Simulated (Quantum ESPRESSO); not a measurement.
# Nickel: spin spirals in supercells

Aim: the energy of flat spin spirals of Nickel that close within a few cells.

Method: LDA; plane waves with GBRV 1.5 LDA potentials, no spin-orbit coupling, flat spiral in a supercell, in Quantum ESPRESSO 7.5.

### 1. The starting structure

It takes space group Fm-3m (No. 225, cubic). Conventional cell: a = 3.524 Å, b = 3.524 Å, c = 3.524 Å, α = 90.00°, β = 90.00°, γ = 90.00°. Nearest to Ni lie 12 Ni at 2.49 Å.

The cell comes from the Crystallography Open Database.

### 2. Parallel moments, one cell

Contents of pw.in:

```
&CONTROL
  calculation = 'scf'
  prefix = 'pwscf'
  outdir = './tmp'
  pseudo_dir = './pseudo'
  disk_io = 'nowf'
/
&SYSTEM
  ibrav = 0
  celldm(1) = 8
  nat = 1
  ntyp = 1
  ecutwfc = 34
  ecutrho = 238
  nbnd = 30
  occupations = 'smearing'
  smearing = 'fd'
  degauss = 0.00734986
  noncolin = .true.
  starting_magnetization(1) = 0.0556
  angle1(1) = 90
  angle2(1) = 0
/
&ELECTRONS
  conv_thr = 2d-09
  electron_maxstep = 150
  mixing_beta = 0.3
/
ATOMIC_SPECIES
Ni     58.6934 ni_lda_v1.4.uspp.F.UPF
CELL_PARAMETERS alat
   0.0000000000000    0.4161968249241    0.4161968249241
   0.4161968249241    0.0000000000000    0.4161968249241
   0.4161968249241    0.4161968249241    0.0000000000000
ATOMIC_POSITIONS crystal
Ni      0.0000000000    0.0000000000    0.0000000000
K_POINTS automatic
10 10 12 0 0 0
```

Launch:

```sh
$ OMP_NUM_THREADS=1 mpirun -n 4 pw.x -nk 4 -in pw.in > pw.out
```

What it wrote:

```text
Program PWSCF v.7.5 starts

     Message from routine setup:
     using ibrav=0 with symmetry is DISCOURAGED, use correct ibrav instead

     K-points division:     npool     =       4
     Subspace diagonalization in iterative solution of the eigenvalue problem:

     G-vector sticks info
     --------------------
     sticks:   dense  smooth     PW     G-vecs:    dense   smooth      PW
     Sum         367     211     85                 4621     1989     459

     Using Slab Decomposition

     bravais-lattice index     =            0
     lattice parameter (alat)  =       8.0000  a.u.
     unit-cell volume          =      73.8238 (a.u.)^3
     number of atoms/cell      =            1
     number of atomic types    =            1
     number of electrons       =        18.00
     number of Kohn-Sham states=           30
     kinetic-energy cutoff     =      34.0000  Ry
     charge density cutoff     =     238.0000  Ry
     scf convergence threshold =      2.0E-09
     mixing beta               =       0.3000
     number of iterations used =            8  plain     mixing
     Exchange-correlation=  SLA  PZ   NOGX NOGC
                           (   1   1   0   0   0   0   0)
     Noncollinear calculation without spin-orbit

     celldm(1)=   8.000000  celldm(2)=   0.000000  celldm(3)=   0.000000
     celldm(4)=   0.000000  celldm(5)=   0.000000  celldm(6)=   0.000000

     crystal axes: (cart. coord. in units of alat)
               a(1) = (   0.000000   0.416197   0.416197 )
               a(2) = (   0.416197   0.000000   0.416197 )
               a(3) = (   0.416197   0.416197   0.000000 )

     reciprocal axes: (cart. coord. in units 2 pi/alat)
               b(1) = ( -1.201355  1.201355  1.201355 )
               b(2) = (  1.201355 -1.201355  1.201355 )
               b(3) = (  1.201355  1.201355 -1.201355 )

     PseudoPot. # 1 for Ni read from file:
     ni_lda_v1.4.uspp.F.UPF
     Pseudo is Ultrasoft + core correction, Zval = 18.0
     Generated by new atomic code, or converted to UPF format
     Using radial grid of  865 points,  6 beta functions with:
                l(1) =   0
                l(2) =   0
                l(3) =   1
                l(4) =   1
                l(5) =   2
                l(6) =   2
     Q(r) pseudized with 10 coefficients,  rinner =    0.980   0.980   0.980
                                                       0.980   0.980

     atomic species   valence    mass     pseudopotential
     Ni               18.00    58.69340     Ni( 1.00)

     16 Sym. Ops., with inversion, found

   Cartesian axes

     site n.     atom                  positions (alat units)
         1        Ni     tau(   1) = (   0.0000000   0.0000000   0.0000000  )

     number of k points=   739  Fermi-Dirac smearing, width (Ry)=  0.0073

     Number of k-points >= 100: set verbosity='high' to print them.

     Dense  grid:     4621 G-vectors     FFT dimensions: (  24,  24,  24)

     Smooth grid:     1989 G-vectors     FFT dimensions: (  18,  18,  18)

     Check: negative core charge=   -0.000016
     Generating pointlists ...
     new r_m :   0.2428 (alat units)  1.9424 (a.u.) for type    1

     Initial potential from superposition of free atoms

     starting charge      16.0000, renormalised to      18.0000

 ==============================================================================
     atom number    1 relative position :    0.0000   0.0000   0.0000
     charge :    17.672885  (integrated on a sphere of radius 0.243)
     magnetization :          0.982612    0.000000    0.000000
     magnetization/charge:    0.055600    0.000000    0.000000
     polar coord.: r, theta, phi [deg] :     0.982612   90.000000    0.000000

 ==============================================================================
     Starting wfcs are   26 randomized atomic wfcs +    4 random wfcs

     Self-consistent Calculation

     iteration #  1     ecut=    34.00 Ry     beta= 0.30
     Davidson diagonalization with overlap
     ethr =  1.00E-02,  avg # of iterations =  5.1

     total energy              =    -336.35428847 Ry
     estimated scf accuracy    <      32.72045226 Ry

     total magnetization       =     0.13     0.00     0.00 Bohr mag/cell
     absolute magnetization    =     0.16 Bohr mag/cell

     iteration #  2     ecut=    34.00 Ry     beta= 0.30
     Davidson diagonalization with overlap
     ethr =  1.00E-02,  avg # of iterations =  3.0

     total energy              =    -342.87570416 Ry
     estimated scf accuracy    <       1.40019423 Ry

     total magnetization       =     0.37    -0.00     0.00 Bohr mag/cell
     absolute magnetization    =     0.43 Bohr mag/cell

     iteration #  3     ecut=    34.00 Ry     beta= 0.30
     Davidson diagonalization with overlap
     ethr =  7.78E-03,  avg # of iterations =  1.9

     total energy              =    -343.15099219 Ry
     estimated scf accuracy    <       0.05558395 Ry

     total magnetization       =     0.68    -0.00     0.00 Bohr mag/cell
     absolute magnetization    =     0.73 Bohr mag/cell

     [... further iterations left out ...]

     iteration #  8     ecut=    34.00 Ry     beta= 0.30
     Davidson diagonalization with overlap
     ethr =  3.79E-08,  avg # of iterations =  1.9

     total energy              =    -343.16085386 Ry
     estimated scf accuracy    <       0.00000077 Ry

     total magnetization       =     0.65     0.00    -0.00 Bohr mag/cell
     absolute magnetization    =     0.72 Bohr mag/cell

     iteration #  9     ecut=    34.00 Ry     beta= 0.30
     Davidson diagonalization with overlap
     ethr =  4.27E-09,  avg # of iterations =  1.1

     total energy              =    -343.16085403 Ry
     estimated scf accuracy    <       0.00000018 Ry

     total magnetization       =     0.65     0.00    -0.00 Bohr mag/cell
     absolute magnetization    =     0.72 Bohr mag/cell

     iteration # 10     ecut=    34.00 Ry     beta= 0.30
     Davidson diagonalization with overlap
     ethr =  9.90E-10,  avg # of iterations =  2.0

     total energy              =    -343.16085409 Ry
     estimated scf accuracy    <       0.00000002 Ry

     total magnetization       =     0.65     0.00    -0.00 Bohr mag/cell
     absolute magnetization    =     0.72 Bohr mag/cell

     iteration # 11     ecut=    34.00 Ry     beta= 0.30
     Davidson diagonalization with overlap
     ethr =  1.10E-10,  avg # of iterations =  1.1

 ==============================================================================
     atom number    1 relative position :    0.0000   0.0000   0.0000
     charge :    16.711921  (integrated on a sphere of radius 0.243)
     magnetization :          0.684423   -0.000000    0.000000
     magnetization/charge:    0.040954   -0.000000    0.000000
     polar coord.: r, theta, phi [deg] :     0.684423   90.000000   -0.000000

 ==============================================================================

     End of self-consistent calculation

     Number of k-points >= 100: set verbosity='high' to print the bands.

     the Fermi energy is    17.2762 ev

!    total energy              =    -343.16085411 Ry
     estimated scf accuracy    <          5.7E-10 Ry
     smearing contrib. (-TS)   =      -0.00403326 Ry
     internal energy E=F+TS    =    -343.15682085 Ry

     The total energy is F=E-TS. E is the sum of the following terms:
     one-electron contribution =    -192.49159558 Ry
     hartree contribution      =     107.43486597 Ry
     xc contribution           =     -35.02424958 Ry
     ewald contribution        =    -223.07584166 Ry

     total magnetization       =     0.65     0.00     0.00 Bohr mag/cell
     absolute magnetization    =     0.72 Bohr mag/cell

     convergence has been achieved in  11 iterations

=------------------------------------------------------------------------------=
   JOB DONE.
=------------------------------------------------------------------------------=
```

Elapsed: 2.1 min, on 4 MPI ranks of Intel Xeon Platinum 8259CL at 2.50GHz (Skylake/Cascade Lake), shared host; peak memory 0.41 GiB; 8.4 min of CPU time.

Spin moment in the atom's sphere by atom:

```csv
atom,x (μB),y (μB),z (μB),size
Ni1,0.684,0.000,0.000,0.684
```

Numbers from this step:

```
smearing term TS       : 0.05488 eV
magnetization          : 0.654, 0, 0 μB
absolute magnetization : 0.723 μB
final state            : ferromagnetic
```

### 3. One turn in 2 cells along the input cell's c

Neighbouring cells are turned by 180° in the xy plane; the cell holds 2 atoms.

Contents of pw.in:

```
&CONTROL
  calculation = 'scf'
  prefix = 'pwscf'
  outdir = './tmp'
  pseudo_dir = './pseudo'
  disk_io = 'nowf'
/
&SYSTEM
  ibrav = 0
  celldm(1) = 8
  nat = 2
  ntyp = 2
  ecutwfc = 34
  ecutrho = 238
  nbnd = 50
  occupations = 'smearing'
  smearing = 'fd'
  degauss = 0.00734986
  noncolin = .true.
  starting_magnetization(1) = 0.0556
  angle1(1) = 90
  angle2(1) = 0
  starting_magnetization(2) = 0.0556
  angle1(2) = 90
  angle2(2) = 180
/
&ELECTRONS
  conv_thr = 4d-09
  electron_maxstep = 150
  mixing_beta = 0.3
/
ATOMIC_SPECIES
Ni1    58.6934 ni_lda_v1.4.uspp.F.UPF
Ni2    58.6934 ni_lda_v1.4.uspp.F.UPF
CELL_PARAMETERS alat
   0.0000000000000    0.4161968249241    0.4161968249241
   0.4161968249241    0.0000000000000    0.4161968249241
   0.8323936498481    0.8323936498481    0.0000000000000
ATOMIC_POSITIONS crystal
Ni1     0.0000000000    0.0000000000    0.0000000000
Ni2     0.0000000000    0.0000000000    0.5000000000
K_POINTS automatic
10 10 6 0 0 0
```

What it wrote:

```text
     [... lines left out ...]
Program PWSCF v.7.5 starts
     [... lines left out ...]
     number of atoms/cell      =            2
     [... lines left out ...]
     number of electrons       =        36.00
     number of Kohn-Sham states=           50
     kinetic-energy cutoff     =      34.0000  Ry
     charge density cutoff     =     238.0000  Ry
     scf convergence threshold =      4.0E-09
     [... lines left out ...]
     Noncollinear calculation without spin-orbit
     [... lines left out ...]
      4 Sym. Ops., with inversion, found
     [... lines left out ...]
     number of k points=   400  Fermi-Dirac smearing, width (Ry)=  0.0073
     [... lines left out ...]
     iteration # 31     ecut=    34.00 Ry     beta= 0.30
     [... lines left out ...]
     atom number    1 relative position :    0.0000   0.0000   0.0000
     [... lines left out ...]
     magnetization :         -0.000319    0.000012   -0.000012
     [... lines left out ...]
     atom number    2 relative position :    0.4162   0.4162   0.0000
     [... lines left out ...]
     magnetization :          0.000253    0.000013   -0.000013
     [... lines left out ...]
     the Fermi energy is    17.1266 ev
!    total energy              =    -686.31672882 Ry
     estimated scf accuracy    <          4.3E-10 Ry
     smearing contrib. (-TS)   =      -0.01295188 Ry
     [... lines left out ...]
     total magnetization       =    -0.00     0.00    -0.00 Bohr mag/cell
     absolute magnetization    =     0.00 Bohr mag/cell
     convergence has been achieved in  31 iterations
```

It took 9.9 min on 4 MPI ranks; peak memory 0.59 GiB; 39 min of CPU time.

Spin moment in the atom's sphere by atom:

```csv
atom,x (μB),y (μB),z (μB),size
Ni1,-0.0003,0.0000,0.0000,0.0003
Ni2,0.0003,0.0000,0.0000,0.0003
```

Numbers from this step:

| Item | Value |
| --- | --- |
| smearing term TS | 0.1762 eV |
| magnetization | 0, 0, 0 μB |
| absolute magnetization | 0 μB |
| final state | non-magnetic |

(Continued in part 2 of 2.)

[Logs and program files are shortened in this print: banners, set-up blocks, solver, clock and traceback lines can be left out without a mark of their own.]

[Logs are printed without paths, hosts, clocks, repeated set-up lines and the standing remarks that a program may print on its own settings, such as how far it seeks lower states.]

[Hosts, paths, dates, database ids (printed as entryN), source tags and the programs' standing remarks are cut or masked in the printed files.]

[Where a cell is said to come from a database of computed structures, the database is the Materials Project.]
